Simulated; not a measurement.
# Elastic response of random alloy of the tetragonal HfO2 with Si on Hf sites line, x = 0.0938 (96 atoms)

How stiff is random alloy of the tetragonal HfO2 with Si on Hf sites line, x = 0.0938 (96 atoms), and how do its levels respond to strain?

Method: Kohn-Sham DFT, RPBE, PAW (set soft_2), plane waves.

### Step 1. The structure

The cell holds 96 atoms: 29 Hf, 64 O and 3 Si. Cell: a = 10.087 Å, b = 10.087 Å, c = 10.391 Å, α = 90.0°, β = 90.0°, γ = 90.0°. It derives from HfO2 (tetragonal HfO2 with Si on Hf sites) and SiO2, repeated 2×2×2. Tetragonal HfO2 with Si on Hf sites: 96 atoms, 3 of 32 Hf sites given to Si at random, cell and internal coordinates interpolated linearly between the end members (Vegard's rule); not relaxed, displaced by a Gaussian of 0.02 Å. Lattice constants are starting values near those of PBE.

What the set-up can't give: Sampling is at Γ alone. No spin–orbit coupling is included, so levels derived from the heavy atoms are approximate.

### Step 2. Single point at the start

The forces at the start show how far the geometry lies from a minimum of this functional.

The input, input.yaml:

```yaml
crystal:
  lattice:
    - [10.08724, 0.0, 0.0]
    - [0.0, 10.08724, 0.0]
    - [0.0, 0.0, 10.39117]
  atoms:
    - { symbol: Hf, position: [0.25322, 0.37379, 0.12398] }
    - { symbol: Hf, position: [0.24787, 0.12672, 0.37057] }
    - { symbol: O, position: [0.12846, 0.99849, 0.02561] }
    - { symbol: O, position: [0.12451, 0.0029, 0.27103] }
    - { symbol: O, position: [0.37436, 0.99924, 0.47718] }
    - { symbol: O, position: [0.37282, 0.99966, 0.22331] }
    - { symbol: Hf, position: [8.0e-05, 0.12616, 0.12288] }
    - { symbol: Hf, position: [0.00227, 0.37679, 0.37597] }
    - { symbol: O, position: [0.37679, 0.24864, 0.02476] }
    - { symbol: O, position: [0.37314, 0.24947, 0.27602] }
    - { symbol: O, position: [0.12363, 0.24921, 0.47368] }
    - { symbol: O, position: [0.12332, 0.24867, 0.22498] }
    - { symbol: Hf, position: [0.24778, 0.37546, 0.62819] }
    - { symbol: Hf, position: [0.25147, 0.12462, 0.87329] }
    - { symbol: O, position: [0.12352, 0.00336, 0.5251] }
    - { symbol: O, position: [0.12374, 0.00038, 0.77904] }
    - { symbol: O, position: [0.37524, 0.00122, 0.97558] }
    - { symbol: O, position: [0.3743, 0.99773, 0.72433] }
    - { symbol: Hf, position: [0.99959, 0.12616, 0.62661] }
    - { symbol: Hf, position: [0.00185, 0.37557, 0.8767] }
    - { symbol: O, position: [0.3735, 0.25248, 0.52599] }
    - { symbol: O, position: [0.37441, 0.25097, 0.77485] }
    - { symbol: O, position: [0.12724, 0.25301, 0.97921] }
    - { symbol: O, position: [0.12223, 0.24714, 0.72403] }
    - { symbol: Hf, position: [0.25032, 0.87674, 0.12561] }
    - { symbol: Hf, position: [0.24599, 0.62439, 0.37659] }
    - { symbol: O, position: [0.12546, 0.50151, 0.02457] }
    - { symbol: O, position: [0.1246, 0.50037, 0.27579] }
    - { symbol: O, position: [0.37539, 0.50024, 0.47371] }
    - { symbol: O, position: [0.37575, 0.50024, 0.22717] }
    - { symbol: Hf, position: [0.00238, 0.62537, 0.12428] }
    - { symbol: Hf, position: [0.99873, 0.87584, 0.37515] }
    - { symbol: O, position: [0.37432, 0.75009, 0.02381] }
    - { symbol: O, position: [0.37638, 0.74911, 0.27736] }
    - { symbol: O, position: [0.1258, 0.75118, 0.47289] }
    - { symbol: O, position: [0.12534, 0.75147, 0.22316] }
    - { symbol: Hf, position: [0.24947, 0.87506, 0.62236] }
    - { symbol: Hf, position: [0.25062, 0.62668, 0.87335] }
    - { symbol: O, position: [0.1257, 0.4974, 0.52493] }
    - { symbol: O, position: [0.1218, 0.50222, 0.77579] }
    - { symbol: O, position: [0.37495, 0.49846, 0.97745] }
    - { symbol: O, position: [0.3789, 0.49632, 0.72738] }
    - { symbol: Hf, position: [0.00323, 0.62567, 0.62269] }
    - { symbol: Hf, position: [0.00171, 0.87464, 0.87384] }
    - { symbol: O, position: [0.37256, 0.75109, 0.52653] }
    - { symbol: O, position: [0.37376, 0.75103, 0.7728] }
    - { symbol: O, position: [0.12659, 0.75009, 0.97464] }
    - { symbol: O, position: [0.1248, 0.75172, 0.72644] }
    - { symbol: Si, position: [0.75105, 0.37527, 0.12515] }
    - { symbol: Hf, position: [0.75123, 0.12546, 0.37631] }
    - { symbol: O, position: [0.62439, 0.99517, 0.027] }
    - { symbol: O, position: [0.62934, 0.00088, 0.27481] }
    - { symbol: O, position: [0.87473, 0.99976, 0.47503] }
    - { symbol: O, position: [0.87278, 0.99897, 0.22308] }
    - { symbol: Hf, position: [0.50049, 0.12441, 0.12595] }
    - { symbol: Hf, position: [0.49965, 0.37696, 0.37541] }
    - { symbol: O, position: [0.87934, 0.24624, 0.02375] }
    - { symbol: O, position: [0.87679, 0.25501, 0.27452] }
    - { symbol: O, position: [0.62509, 0.24955, 0.47756] }
    - { symbol: O, position: [0.62443, 0.25135, 0.22438] }
    - { symbol: Hf, position: [0.74748, 0.37562, 0.62597] }
    - { symbol: Hf, position: [0.75256, 0.12478, 0.87381] }
    - { symbol: O, position: [0.62612, 0.00048, 0.52554] }
    - { symbol: O, position: [0.62486, 0.0023, 0.77571] }
    - { symbol: O, position: [0.87878, 0.0022, 0.97627] }
    - { symbol: O, position: [0.87177, 0.00119, 0.72581] }
    - { symbol: Hf, position: [0.50161, 0.12707, 0.62423] }
    - { symbol: Hf, position: [0.50163, 0.37389, 0.87876] }
    - { symbol: O, position: [0.87236, 0.24651, 0.52182] }
    - { symbol: O, position: [0.87323, 0.24778, 0.77876] }
    - { symbol: O, position: [0.62435, 0.24734, 0.97714] }
    - { symbol: O, position: [0.62384, 0.24755, 0.72669] }
    - { symbol: Si, position: [0.75124, 0.87414, 0.12771] }
    - { symbol: Hf, position: [0.75026, 0.62821, 0.37597] }
    - { symbol: O, position: [0.62809, 0.50022, 0.02265] }
    - { symbol: O, position: [0.62986, 0.49892, 0.27462] }
    - { symbol: O, position: [0.87361, 0.4996, 0.47547] }
    - { symbol: O, position: [0.8754, 0.50131, 0.22845] }
    [... 12 atom lines left out ...]
    - { symbol: Hf, position: [0.50166, 0.62806, 0.62646] }
    - { symbol: Hf, position: [0.50175, 0.87326, 0.87333] }
    - { symbol: O, position: [0.87214, 0.75244, 0.52451] }
    - { symbol: O, position: [0.87778, 0.74845, 0.77416] }
    - { symbol: O, position: [0.62519, 0.75183, 0.97512] }
    - { symbol: O, position: [0.62542, 0.75003, 0.72534] }
kpoints:
  mp_grid: { grid: [1, 1, 1] }
hamiltonian:
  xc: rpbe
scf:
  occupations: { method: fermi_dirac, width: 0.025 }
output:
  forces: true
```

The run is started by

```sh
> dft run input.yaml --threads 4 --pin off --max-ram 8192MiB --backend cpu --events-out ev --progress --plain --runs-dir out
```

Numbers of over 12 decimals in the logs are rounded to 6 here.

What it wrote:

```text
Engine: dft, aarch64-unknown-linux-gnu
Pseudopotentials: kind: paw
Pseudopotential: Hf, paw, valence charge 26, recommended cutoff 420 eV (normal), Hf.paw
Pseudopotential: O, paw, valence charge 6, recommended cutoff 420 eV (normal), O.paw
Pseudopotential: Si, paw, valence charge 4, recommended cutoff 420 eV (normal), Si.paw
Functional definition: RPBE
  parameter kappa = 0.804
  parameter beta = 0.066725
  exchange = rpbe_x(kappa = kappa, mu = beta*pi^2/3)
  correlation = pbe_c(beta = beta)
Crystal: 96 atoms, lattice volume = 1057.327 Å³
Basis set: ecut = 420 eV, 20687 PW (Γ), exchange–correlation on 144×144×144 points (8 copies of the dense FFT grid, shifted against one another)
Bands: 671, of which v1, the nominal top of the filled ones, is band 575 counted from 1 (574 counted from 0)
Symmetry: 1 space group operations
Space group: P1 (ITA 1), of the structure as read, at distance tolerance 1.0e-4 Å
k-points: 1
Non-local potential: Hf, projectors of the file, l = 0: 3, l = 1: 2, l = 2: 2, l = 3: 3
Non-local potential: O, projectors of the file, l = 0: 2, l = 1: 2, l = 2: 1
Non-local potential: Si, projectors of the file, l = 0: 2, l = 1: 2, l = 2: 2
PAW form: soft (Blöchl's): semilocal exchange-correlation on the pseudo side does not see the compensation charge
PAW frozen core: Hf, regenerated for the run's functional, and the local potential with it (the file was generated under x = pbe(κ = 0.804, μ = 0.219515), c = pbe(β = 0.066725))
PAW frozen core: O, regenerated for the run's functional, and the local potential with it (the file was generated under x = pbe(κ = 0.804, μ = 0.219515), c = pbe(β = 0.066725))
PAW frozen core: Si, regenerated for the run's functional, and the local potential with it (the file was generated under x = pbe(κ = 0.804, μ = 0.219515), c = pbe(β = 0.066725))
PAW one-centre angular grid: Hf, 590 points (default); XC on 64 Gauss nodes
PAW one-centre angular grid: O, 110 points (default); XC on 64 Gauss nodes
PAW one-centre angular grid: Si, 110 points (default); XC on 64 Gauss nodes
Initial density: superposition of atomic densities (neutral atoms: chi_scale 0, normalization atom), corrected by the library's trained network
Initial wavefunctions: pseudopotential atomic-orbital guess
Functional: x = rpbe, c = pbe(β = 0.066725)
SCF iter   1: F=—  HF=-494766.106312 eV  |F-HF|=—  |Δ(HF+E_count)|=         —  Δρ=6.36e-3  dr2=5.95e-1  ethr=1.77e-3  ⟨swp⟩=6.0  Hψ=2027  notcnv=0  defer=62
preconditioner: auto → Resta (q_TF=auto, 2.767 Å⁻¹)  ε∞=5.6  [insulator: Δε(μ)=2.356 eV  Ē_g=17.525 eV  σ=0.025 eV  W_gap=1.00  n_scr=372 (ndim 8)  ℏωp=37.7 eV  f_vac=0.055  D(μ)=0.00/eV (n_scr^D=0)  ε∞_Penn≈5.6]
SCF iter   2: F=—  HF=-494766.019949 eV  |F-HF|=—  |Δ(HF+E_count)|=   8.64e-2  Δρ=3.21e-3  dr2=1.16e-1  ethr=5.17e-5  ⟨swp⟩=2.0  Hψ=969  notcnv=0  defer=91
SCF iter   3: F=—  HF=-494766.009625 eV  |F-HF|=—  |Δ(HF+E_count)|=   1.03e-2  Δρ=1.39e-3  dr2=2.75e-2  ethr=1.01e-5  ⟨swp⟩=2.0  Hψ=777  notcnv=0  defer=86
automatic band count: iteration 3 solves 666 bands in place of 671: the levels show a gap, and the empty bands left out lie too high to hold charge; the band table lists the bands solved (type scf.n_extra_bands for more)
SCF iter   4: F=—  HF=-494766.007938 eV  |F-HF|=—  |Δ(HF+E_count)|=   1.69e-3  Δρ=4.87e-4  dr2=2.82e-3  ethr=2.39e-6  ⟨swp⟩=2.0  Hψ=992  notcnv=0  defer=86
SCF iter   5: F=—  HF=-494766.008965 eV  |F-HF|=—  |Δ(HF+E_count)|=   1.03e-3  Δρ=2.81e-4  dr2=8.65e-4  ethr=2.45e-7  ⟨swp⟩=2.0  Hψ=1039  notcnv=0  defer=86
SCF iter   6: F=—  HF=-494766.009442 eV  |F-HF|=—  |Δ(HF+E_count)|=   4.77e-4  Δρ=8.69e-5  dr2=7.39e-5  ethr=7.52e-8  ⟨swp⟩=2.0  Hψ=1152  notcnv=0  defer=86
SCF iter   7: F=—  HF=-494766.009858 eV  |F-HF|=—  |Δ(HF+E_count)|=   4.15e-4  Δρ=4.55e-5  dr2=2.41e-5  ethr=6.42e-9  ⟨swp⟩=2.0  Hψ=1241  notcnv=0  defer=86
SCF iter   8: F=—  HF=-494766.009889 eV  |F-HF|=—  |Δ(HF+E_count)|=   3.10e-5  Δρ=1.63e-5  dr2=2.84e-6  ethr=2.10e-9  ⟨swp⟩=2.0  Hψ=1129  notcnv=0  defer=86
SCF iter   9: F=—  HF=-494766.009895 eV  |F-HF|=—  |Δ(HF+E_count)|=   6.03e-6  Δρ=1.11e-5  dr2=1.08e-6  ethr=2.47e-10  ⟨swp⟩=2.0  Hψ=1154  notcnv=0  defer=86
SCF iter  10: F=—  HF=-494766.009895 eV  |F-HF|=—  |Δ(HF+E_count)|=   3.92e-7  Δρ=5.82e-6  dr2=3.12e-7  ethr=9.35e-11  ⟨swp⟩=2.0  Hψ=1039  notcnv=0  defer=86
SCF iter  11: F=-494766.009895 eV  HF=-494766.009895 eV  |F-HF|=2.27e-8  |Δ(HF+E_count)|=   6.46e-8  Δρ=1.75e-6  dr2=3.38e-8  ethr=8.70e-12  ⟨swp⟩=5.0  Hψ=2326  notcnv=0
SCF 1 converged in 11 iterations: F = -494766.009895 eV  dr2 = 3.38e-8
  greatest PAW one-centre occupation: 0.999 electrons in one spin orbital (limit 2), on the Hf atom at site 67 (counted from 0), in its partial waves of l = 0
SCF converged after 11 iterations
Free energy (F): -494766.009895 eV
Harris-Foulkes:  -494766.009895 eV  (|F-HF|=2.27e-8)
Internal energy: -494766.009895 eV  (E = F + TS)
E sigma→0 (E₀):  -494766.009895 eV
Fermi energy:    15.574612 eV
--- Per-component energies (eV) ---
  E_band       = 768.200002
  E_kinetic    = 23615.881584
  E_local      = -181978.352989  (includes V_loc(G=0)·N_el)
  E_nonlocal   = -33016.148344
  E_hartree    = 83474.088820
  E_xc         = -13637.833460
  E_vxc        = -13914.236517  (∫ρ·V_xc dr)
  E_paw        = -212985.723363  (= ΣΔE_a)
  E_vpaw       = 39112.724327  (= ΣTr[D̂ρ^β])
  E_aug_tail   = 0.158108  (compensation charges beyond the density's cutoff)
  E_ewald      = -160231.277290
  E_core_change = -6.802961  (= ΣΔE_core)
  E_smearing   = -0.000000  (= −TS)
  E_closure    = -0.000000  (closes the sum)
  Σ components = -494766.009895   (vs F -494766.009895, Δ=0.00e0)
--- Forces (eV/Å), atoms counted from 1 ---
  atom   1  Hf    -0.48502546    -0.04203422     0.16989642
  atom   2  Hf    -0.01479805    -0.34815534     0.82602578
  atom   3  O     -0.32250155     0.46473913    -0.11575050
  atom   4  O     -0.43674018    -0.51858964     0.55780725
  atom   5  O      0.05649189     0.21378661    -0.65241964
  atom   6  O      0.43856260     0.21360471     0.45843630
  atom   7  Hf     0.25856431    -0.80045322     0.36435064
  atom   8  Hf    -0.94486983    -0.47168911    -0.24856028
  atom   9  O     -0.18710992     0.27345952     0.13086603
  atom  10  O      0.49853632     0.28946416    -0.30485765
  atom  11  O      0.12737785     0.07244371     0.24571611
  atom  12  O      0.72016625     0.60868814    -0.03550181
  atom  13  Hf     0.90153105    -0.38476510    -0.20858602
  atom  14  Hf     0.09613179    -0.16607618     0.48005460
[...]
atom  95  O     -0.15124461    -0.44854248     0.01116175
  atom  96  O      2.01083651     2.38351460    -1.13601186
  max |Σ_I F_I| component: 1.82e-5 eV/Å
```

Run time: 34 s. Hardware: 4 threads of Arm Neoverse V1, shared host; peak memory 2 GiB.

The r.m.s. force at the start is 0.75 eV/Å.

(Continued in part 2 of 4.)

[Logs are printed without paths, hosts, clocks, repeated set-up lines and the standing remarks that a program may print on its own settings, such as how far it seeks lower states.]

[Hosts, paths, dates, database ids (printed as entryN), source tags and the programs' standing remarks are cut or masked in the printed files.]
